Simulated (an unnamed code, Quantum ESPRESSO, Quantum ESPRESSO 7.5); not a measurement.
# Screening and band shifts of 1T-PdS2, 1 layer

Wanted: polarisability and gap of 1T-PdS2, 1 layer against a perpendicular field.

Program: Quantum ESPRESSO 7.5. Level of theory: plane-wave DFT, LDA, GBRV ultrasoft pseudopotentials (geometry and cross-check by the unnamed code with PAW datasets; geometry under PBE). Results are calculated unless marked as measured.

### 1. Starting point

The cell holds 3 atoms: 2 S and 1 Pd. Cell: a = 3.550 Å, b = 3.550 Å, c = 19.178 Å, α = 90.0°, β = 90.0°, γ = 120.0°. It derives from PdS2. Vacuum lies along c.

### 2. Geometry from the unnamed code

A relaxation in the unnamed code fixes the structure of this slab for the runs on it.

The input, input.yaml:

```yaml
crystal:
  lattice:
    - [3.55, 0.0, 0.0]
    - [-1.775, 3.0743901834, 0.0]
    - [0.0, 0.0, 19.1782632225]
  atoms:
    - { symbol: S, position: [0.6666666667, 0.3333333333, 0.443210102] }
    - { symbol: Pd, position: [0.0, 0.0, 0.5] }
    - { symbol: S, position: [0.3333333333, 0.6666666667, 0.556789898] }
kpoints:
  mp_grid: { grid: [12, 12, 1] }
hamiltonian:
  xc: pbe
scf:
  occupations: { method: fermi_dirac, width: 0.05 }
  convergence: { dr2_threshold: 1.0e-08 }
efield:
  axis: 3
  dipole_correction: true
  ramp_position: 0.97
  ramp_width: 0.04
relax:
  f_tol: 0.01
  cell: { fix: [c, alpha, beta] }
output:
  write_potential: true
  write_density: true
  volumetric_format: npy
```

Launch:

```sh
dft run input.yaml --threads 4 --pin off --max-ram 8192MiB --backend cpu --events-out ev --progress --plain --runs-dir out
```

Numbers of over 12 decimals in the logs are rounded to 6 here.

The program printed:

```text
Warning: relax.cell: scf.convergence.dr2_threshold = 1e-8 eV is looser than the 3e-10 eV advised for a relaxation that steers and ends on the stress (1e-10 eV for each atom of the cell: 3). What an SCF threshold leaves in a stress goes as its square root, and in the free energy as the threshold itself, and one threshold admits the most on a small cell: [figures from the program's tests cut] Set scf.convergence.dr2_threshold to 3e-10 eV or tighter. The threshold is an SCF's pass mark: one that does not reach it within its budget of iterations ends unconverged, or closes short of it on a stop that the run arms, and scf.convergence.dr2_threshold's page says what that costs each kind of run
Engine: dft, aarch64-unknown-linux-gnu
Pseudopotentials: kind: paw
Pseudopotential: S, paw, valence charge 6, recommended cutoff 420 eV (normal), S.paw
Pseudopotential: Pd, paw, valence charge 18, recommended cutoff 420 eV (normal), Pd.paw
Functional definition: PBE
  parameter kappa = 0.804
  parameter beta = 0.066725
  exchange = pbe_x(kappa = kappa, mu = beta*pi^2/3)
  correlation = pbe_c(beta = beta)
Crystal: 3 atoms, lattice volume = 209.313 Å³
Basis set: ecut = 420 eV, 4043 PW (Γ), exchange–correlation on 48×48×270 points (8 copies of the dense FFT grid, shifted against one another)
Bands: 19, of which v1, the nominal top of the filled ones, is band 15 counted from 1 (14 counted from 0)
Symmetry: 6 space group operations
k-points: 19 of 144 (time reversal used)
Non-local potential: S, projectors of the file, l = 0: 2, l = 1: 2, l = 2: 2
Non-local potential: Pd, projectors of the file, l = 0: 2, l = 1: 2, l = 2: 2, l = 3: 1
PAW form: soft (Blöchl's): semilocal exchange-correlation on the pseudo side does not see the compensation charge
PAW one-centre angular grid: S, 110 points (default); XC on 64 Gauss nodes
PAW one-centre angular grid: Pd, 590 points (default); XC on 64 Gauss nodes
Initial density: superposition of atomic densities (neutral atoms: chi_scale 0, normalization atom), corrected by the library's trained network
Initial wavefunctions: pseudopotential atomic-orbital guess
Functional: x = pbe(κ = 0.804, μ = 0.219515), c = pbe(β = 0.066725)
SCF iter   1: F=—  HF=-8777.249804 eV  |F-HF|=—  |Δ(HF+E_count)|=         —  Δρ=2.54e-3  dr2=1.05e-2  ethr=1.77e-3  p=-0.000 e·Å  D=-8.07e-6 V/Å  ΔV_dip=0.00 eV  dr2_dipole=3.71e-8  V_vac-E_F(+/−)=5.73/5.73 eV  ⟨swp⟩=9.0  Hψ=2440  notcnv=0
efield: sawtooth ramp at fractional position 0.9700 (set: `efield.ramp_position`, or a place that a band, a saddle search or an elastic batch's reference lends), width 0.0400; the density the first Hamiltonian is built on has a dipole p = -0.000 e·Å; the dipole correction subtracts the counter field D = -8.07e-6 V/Å, which shifts the + side's vacuum level by +0.00 eV against the − side's; the planar-averaged density in the ramp window peaks in size at 3.7e-6 e/Å³
preconditioner: auto → none  [insulator: Δε(μ)=1.081 eV  Ē_g=9.474 eV  σ=0.050 eV  W_gap=1.00  n_scr=12 (ndim 8)  ℏωp=12.0 eV  f_vac=0.705  D(μ)=0.00/eV (n_scr^D=0)  ε∞_Penn≈2.6]
SCF iter   2: F=—  HF=-8777.247396 eV  |F-HF|=—  |Δ(HF+E_count)|=   2.41e-3  Δρ=1.50e-3  dr2=4.77e-3  ethr=3.50e-5  p=0.000 e·Å  D=1.19e-4 V/Å  ΔV_dip=-0.00 eV  dr2_dipole=9.22e-7  V_vac-E_F(+/−)=5.57/5.57 eV  ⟨swp⟩=2.2  Hψ=826  notcnv=0
SCF iter   3: F=—  HF=-8777.248196 eV  |F-HF|=—  |Δ(HF+E_count)|=   8.01e-4  Δρ=1.58e-3  dr2=7.87e-3  ethr=1.59e-5  p=-0.001 e·Å  D=-4.58e-4 V/Å  ΔV_dip=0.01 eV  dr2_dipole=1.38e-5  V_vac-E_F(+/−)=5.59/5.58 eV  ⟨swp⟩=2.4  Hψ=701  notcnv=0
SCF iter   4: F=—  HF=-8777.247005 eV  |F-HF|=—  |Δ(HF+E_count)|=   1.19e-3  Δρ=2.03e-4  dr2=2.16e-4  ethr=1.59e-5  p=0.001 e·Å  D=6.65e-4 V/Å  ΔV_dip=-0.01 eV  dr2_dipole=2.87e-5  V_vac-E_F(+/−)=5.52/5.53 eV  ⟨swp⟩=2.0  Hψ=532  notcnv=0
SCF iter   5: F=—  HF=-8777.247078 eV  |F-HF|=—  |Δ(HF+E_count)|=   7.37e-5  Δρ=2.23e-4  dr2=6.42e-4  ethr=7.21e-7  p=-0.002 e·Å  D=-1.39e-3 V/Å  ΔV_dip=0.03 eV  dr2_dipole=1.26e-4  V_vac-E_F(+/−)=5.54/5.51 eV  ⟨swp⟩=2.2  Hψ=559  notcnv=0
SCF iter   6: F=—  HF=-8777.247019 eV  |F-HF|=—  |Δ(HF+E_count)|=   5.97e-5  Δρ=5.66e-5  dr2=3.43e-6  ethr=7.21e-7  p=-0.000 e·Å  D=-1.75e-5 V/Å  ΔV_dip=0.00 eV  dr2_dipole=4.18e-8  V_vac-E_F(+/−)=5.52/5.52 eV  ⟨swp⟩=2.1  Hψ=451  notcnv=0
SCF iter   7: F=—  HF=-8777.247094 eV  |F-HF|=—  |Δ(HF+E_count)|=   7.49e-5  Δρ=1.42e-5  dr2=5.00e-7  ethr=1.14e-8  p=-0.000 e·Å  D=-8.34e-6 V/Å  ΔV_dip=0.00 eV  dr2_dipole=5.87e-9  V_vac-E_F(+/−)=5.51/5.51 eV  ⟨swp⟩=3.0  Hψ=685  notcnv=0
SCF iter   8: F=—  HF=-8777.247094 eV  |F-HF|=—  |Δ(HF+E_count)|=   5.50e-8  Δρ=5.13e-6  dr2=5.92e-8  ethr=1.67e-9  p=-0.000 e·Å  D=-4.49e-6 V/Å  ΔV_dip=0.00 eV  dr2_dipole=8.05e-10  V_vac-E_F(+/−)=5.51/5.51 eV  ⟨swp⟩=2.2  Hψ=529  notcnv=0
SCF iter   9: F=-8777.247094 eV  HF=-8777.247094 eV  |F-HF|=3.15e-9  |Δ(HF+E_count)|=  1.71e-10  Δρ=1.30e-6  dr2=4.56e-9  ethr=3.33e-11  p=0.000 e·Å  D=2.39e-7 V/Å  ΔV_dip=-0.00 eV  dr2_dipole=1.11e-10  V_vac-E_F(+/−)=5.51/5.51 eV  ⟨swp⟩=7.9  Hψ=2780  notcnv=0
SCF 1 converged in 9 iterations: F = -8777.247094 eV  dr2 = 4.56e-9
  greatest PAW one-centre occupation: 0.999 electrons in one spin orbital (limit 2), on the Pd atom at site 1 (counted from 0), in its partial waves of l = 0
relax step   1: F+E_penalty+E_count = -8777.24709355 eV  Δ(F+E_penalty+E_count) = +0.000e0 eV  max|allowed force component| = 1.781e0 eV/Å  Δτ_max = 0.0000 Å  P = +3.076 GPa  Ω = 209.313 Å³  fix = [c, alpha, beta]  reactions: c +2.971 GPa  (9 SCF iters, accepted)
Crystal: 3 atoms, lattice volume = 208.382 Å³
Basis set: ecut = 420 eV, 4031 PW (Γ), exchange–correlation on 48×48×270 points (8 copies of the dense FFT grid, shifted against one another)
Initial density: handed on by an earlier stage of this run
Initial wavefunctions: those handed on with the density
iter 1 solved again at ethr=9.72e-5 eV; its pass at ethr=3.10e-3 eV (dr2=2.91e-2 eV) is discarded
SCF iter   1: F=—  HF=-8777.515532 eV  |F-HF|=—  |Δ(HF+E_count)|=         —  Δρ=5.91e-3  dr2=3.13e-2  ethr=9.72e-5  p=0.000 e·Å  D=2.13e-7 V/Å  ΔV_dip=-0.00 eV  dr2_dipole=1.48e-10  V_vac-E_F(+/−)=5.71/5.71 eV  ⟨swp⟩=2.0  Hψ=2513  notcnv=0
[...]
SCF iter   7: F=-8777.510910 eV  HF=-8777.510910 eV  |F-HF|=1.98e-9  |Δ(HF+E_count)|=   3.04e-8  Δρ=1.24e-6  dr2=3.31e-9  ethr=3.33e-11  p=0.000 e·Å  D=4.86e-7 V/Å  ΔV_dip=-0.00 eV  dr2_dipole=4.55e-10  V_vac-E_F(+/−)=5.71/5.71 eV  ⟨swp⟩=8.6  Hψ=2566  notcnv=0
SCF 3 converged in 7 iterations: F = -8777.510910 eV  dr2 = 3.31e-9
relax step   3: F+E_penalty+E_count = -8777.51091026 eV  Δ(F+E_penalty+E_count) = -9.354e-4 eV  max|allowed force component| = 1.295e-2 eV/Å  Δτ_max = 0.0020 Å  P = +0.050 GPa  Ω = 209.202 Å³  energy of the carried Pulay correction = +5.755e-6 eV  fix = [c, alpha, beta]  reactions: c +0.026 GPa  (7 SCF iters, accepted)
[...]
relax step   4: F+E_penalty+E_count = -8777.51095863 eV  Δ(F+E_penalty+E_count) = -4.837e-5 eV  max|allowed force component| = 2.693e-4 eV/Å  Δτ_max = 0.0006 Å  P = +0.001 GPa  Ω = 209.582 Å³  energy of the carried Pulay correction = -1.397e-5 eV  fix = [c, alpha, beta]  reactions: c +0.001 GPa  (7 SCF iters, accepted)
Initial wavefunctions: pseudopotential atomic-orbital guess (no wavefunctions were taken with the density)
iter 1 solved again at ethr=1.39e-6 eV; its pass at ethr=3.10e-3 eV (dr2=4.16e-4 eV) is discarded
SCF iter   1: F=—  HF=-8777.510840 eV  |F-HF|=—  |Δ(HF+E_count)|=         —  Δρ=1.46e-5  dr2=1.13e-8  ethr=1.39e-6  p=-0.000 e·Å  D=-1.40e-6 V/Å  ΔV_dip=0.00 eV  dr2_dipole=6.22e-11  V_vac-E_F(+/−)=5.71/5.71 eV  ⟨swp⟩=3.3  Hψ=3410  notcnv=0
efield: sawtooth ramp at fractional position 0.9700 (set: `efield.ramp_position`, or a place that a band, a saddle search or an elastic batch's reference lends), width 0.0400; the density the first Hamiltonian is built on has a dipole p = -0.000 e·Å; the dipole correction subtracts the counter field D = -1.40e-6 V/Å, which shifts the + side's vacuum level by +0.00 eV against the − side's; the planar-averaged density in the ramp window peaks in size at 2.0e-6 e/Å³
eigensolver tolerance schedule: the retry pair's looser diagonalisation over-reported the residual by 36743.41 of it (diagonalisation noise at an unbounded share of the residual, at the tolerance the schedule requests for it); recorded, not acted on — ethr = c·dr2/N_el stays at c = 1.0e-1
preconditioner: auto → none  [insulator: Δε(μ)=1.254 eV  Ē_g=8.960 eV  σ=0.050 eV  W_gap=1.00  n_scr=12 (ndim 8)  ℏωp=12.0 eV  f_vac=0.691  D(μ)=0.00/eV (n_scr^D=0)  ε∞_Penn≈2.8]
SCF iter   2: F=—  HF=-8777.510927 eV  |F-HF|=—  |Δ(HF+E_count)|=   8.78e-5  Δρ=7.35e-6  dr2=1.68e-8  ethr=3.78e-11  p=-0.000 e·Å  D=-6.58e-6 V/Å  ΔV_dip=0.00 eV  dr2_dipole=2.55e-9  V_vac-E_F(+/−)=5.71/5.71 eV  ⟨swp⟩=4.2  Hψ=1061  notcnv=0
SCF iter   3: F=—  HF=-8777.510947 eV  |F-HF|=—  |Δ(HF+E_count)|=   2.00e-5  Δρ=5.86e-6  dr2=2.03e-7  ethr=3.78e-11  p=0.000 e·Å  D=1.77e-5 V/Å  ΔV_dip=-0.00 eV  dr2_dipole=4.34e-8  V_vac-E_F(+/−)=5.71/5.71 eV  ⟨swp⟩=3.2  Hψ=629  notcnv=0  recentre
iter 4 met the thresholds in force, and the SCF goes on: an eigenvalue changes by 3.94 meV, over its tolerance of 3.16 meV (output.eigenvalues, Limitations)
SCF iter   4: F=-8777.510971 eV  HF=-8777.510963 eV  |F-HF|=7.30e-6  |Δ(HF+E_count)|=   1.59e-5  Δρ=2.28e-6  dr2=4.96e-9  ethr=3.33e-11  p=-0.000 e·Å  D=-4.20e-6 V/Å  ΔV_dip=0.00 eV  dr2_dipole=6.27e-10  V_vac-E_F(+/−)=5.71/5.71 eV  ⟨swp⟩=10.4  Hψ=2793  notcnv=0
SCF iter   5: F=-8777.510971 eV  HF=-8777.510968 eV  |F-HF|=2.52e-6  |Δ(HF+E_count)|=   4.79e-6  Δρ=9.78e-7  dr2=2.68e-10  ethr=1.65e-11  p=-0.000 e·Å  D=-1.70e-6 V/Å  ΔV_dip=0.00 eV  dr2_dipole=2.64e-12  V_vac-E_F(+/−)=5.71/5.71 eV  ⟨swp⟩=8.7  Hψ=2496  notcnv=0
SCF 5 converged in 5 iterations: F = -8777.510971 eV  dr2 = 2.68e-10
relax step   5: F+E_penalty+E_count = -8777.51097051 eV  Δ(F+E_penalty+E_count) = -1.188e-5 eV  max|allowed force component| = 2.695e-4 eV/Å  Δτ_max = 0.0000 Å  P = +0.000 GPa  Ω = 209.582 Å³  fix = [c, alpha, beta]  reactions: c -0.000 GPa  stress off target by 2.43e-4 GPa on what of the cell is left free  SCF on the basis re-selected at this cell (its energy is not comparable with the rows above)  (5 SCF iters)
basis re-selected at this cell: Δ(F+E_penalty+E_count) = -1.188e-5 eV, ΔP = -0.001 GPa vs the last step (what re-selecting the basis moved, of the pressure what is left beyond the Pulay correction that the steps carried, after the strain that the cell walked since its last selection, with what the two solves' SCF thresholds leave and, on support functions, any second-order correction that the steps lacked; it is no m [...]
WARN: The input density's exchange-correlation potential varies sharply where the density is thin. Do not read a vacuum level from v_tot or v_xc, or from such a field of the output density. On a cell that repeats whose density bears no net charge and no dipole along the vacuum's axis use v_es (v_loc + v_h of the components); under efield.dipole_correction with no amplitude use v_es + v_field, which holds any external [...]
SCF converged after 5 iterations
an eigenvalue changed by more than its tolerance at an iteration that met the thresholds in force, so the SCF went on 1 time: the last check found none over its tolerance
Free energy (F): -8777.510971 eV
Harris-Foulkes:  -8777.510968 eV  (|F-HF|=2.52e-6)
Internal energy: -8777.510970 eV  (E = F + TS)
E sigma→0 (E₀):  -8777.510970 eV
Entropy (-TS):   -0.000001 eV (-0.000 meV/atom)
Fermi energy:    -1.672154 eV
Dipole field:    D = -0.000004 V/Å  (p = -0.000004 e·Å, saw-weighted, corrected)
Work function:   Φ+ = 5.7094 eV   Φ− = 5.7094 eV
Levels:          The Fermi level and band energies are counted from a zero that moves with the ramp; work functions are not
--- Per-component energies (eV) ---
  E_band       = -642.847367
  E_kinetic    = 722.142965
  E_local      = -19255.381537  (includes V_loc(G=0)·N_el)
  E_nonlocal   = 272.201388
  E_hartree    = 9169.582916
  E_xc         = -361.523986
  E_vxc        = -384.690947  (∫ρ·V_xc dr)
  E_paw        = -4948.798915  (= ΣΔE_a)
  E_vpaw       = -336.287527  (= ΣTr[D̂ρ^β])
  E_aug_tail   = 0.000215  (compensation charges beyond the density's cutoff)
  E_efield     = 0.000000  (sawtooth field / dipole correction)
  E_vefield    = 0.000022  (∫n·V_field dr)
  E_ewald      = 5624.265986
  E_smearing   = -0.000001  (= −TS)
  E_closure    = 0.000000  (closes the sum)
  Σ components = -8777.510971   (vs F -8777.510971, Δ=0.00e0)
--- Forces (eV/Å), atoms counted from 1 ---
  atom   1  S     -0.00000000    -0.00000000     0.00025496
  atom   2  Pd    -0.00000000    -0.00000000     0.00001111
  atom   3  S      0.00000000     0.00000000    -0.00027122
  max |Σ_I F_I| component: 5.15e-6 eV/Å
--- Stress (GPa, compression-positive) ---
        0.000243       0.000000      -0.000000
        0.000000       0.000243       0.000000
        0.000000       0.000000      -0.000391
  P = ⅓ Tr σ = 0.0000 GPa (0.000 kbar)
--- Band table (eV; the first three rows and the last of 19) ---
  k-point 0: bands = [... 11 lower, -3.2137, -2.8401, -2.3232, -2.3232, 0.2472, 0.2472, 3.3045, 3.6287]
  k-point 1: bands = [... 11 lower, -3.3953, -2.7202, -2.4000, -2.3305, -0.1101, 0.1609, 3.4634, 3.7507]
  k-point 2: bands = [... 11 lower, -3.8071, -2.5981, -2.4507, -2.4206, -0.8032, 0.0008, 3.8510, 4.0526]
  k-point 18: bands = [... 11 lower, -4.8829, -4.3448, -3.3452, -3.3452, -0.7303, -0.7303, 5.4745, 6.7014]
--- Relaxed structure (4 steps of the walk, 4 accepted, 1 SCFs on fresh bases) ---
  F+E_penalty+E_count = -8777.51097051 eV   max|allowed force component| = 2.695e-4 eV/Å   (the final SCF, on the basis selected at the relaxed cell)
  cell:  # Å, volume = 209.5822 Å³
    - [3.552281, 1.6880393441540862e-19, 0]
    - [-1.776140, 3.076365, 0]
    - [0, 0, 19.1782632225]
  atoms:
    - { symbol: S, position: [0.666667, 0.333333, 0.435303] }
    - { symbol: Pd, position: [0, 0, 0.500000] }
    - { symbol: S, position: [0.333333, 0.666667, 0.564698] }
```

Wall time 8.7 s (4 threads of Arm Neoverse V2, shared host); peak memory 0.45 GiB; 32 s of CPU time.

Step by step:

```tsv
step	energy less that of the first step (eV)	largest force component (eV/Å)	pressure (GPa)	volume (Å³)
1	0.0000	1.7809	3.08	209.31
2	-0.2629	0.0763	0.22	208.38
3	-0.2638	0.0129	0.05	209.20
4	-0.2639	0.0003	0.00	209.58
5*	-0.2639	0.0003	0.00	209.58
```

Relaxation steps marked * repeat the geometry before them on a plane-wave basis chosen anew for their cell, so energy and pressure can jump there.

```tsv
cell as run	before	after	change
a (Å)	3.550	3.552	+0.1 %
b (Å)	3.550	3.552	+0.1 %
```

The atoms that moved most (Å, along periodic axes as changes of fractional coordinates times the final cell, across vacuum about the mean position):

```tsv
atom	dx	dy	dz	length
S3	0.000	0.000	0.152	0.152
S1	0.000	0.000	-0.152	0.152
```

The relaxed structure:

```xyz
3
Lattice="3.5523 0.0000 0.0000 -1.7761 3.0764 0.0000 0.0000 0.0000 19.1783" Properties=species:S:1:pos:R:3
S     1.7761    1.0255    8.3483
Pd    0.0000    0.0000    9.5891
S     0.0000    2.0509   10.8299
```

Read from the output:

| Item | Value |
| --- | --- |
| free energy | -8777.5110 eV |
| Fermi energy | -1.672 eV |
| gap by band count | 1.254 eV |
| symmetry operations | 6 |
| dipole along the normal | -4.44e-6 e·Å |
| vacuum level at the upper face over a Fermi level inside the gap | 5.709 eV |
| vacuum level at the lower face over a Fermi level inside the gap | 5.709 eV |

(Continued in part 2 of 5.)

[Logs are printed without paths, hosts, clocks, repeated set-up lines and the standing remarks that a program may print on its own settings, such as how far it seeks lower states.]

[Hosts, paths, dates, database ids (printed as entryN), source tags and the programs' standing remarks are cut or masked in the printed files.]

[Maps of the electrostatic potential energy from the unnamed code leave out the sawtooth potential of an applied field or a dipole correction, so their vacuum need not be flat; planar profiles and work functions include it.]
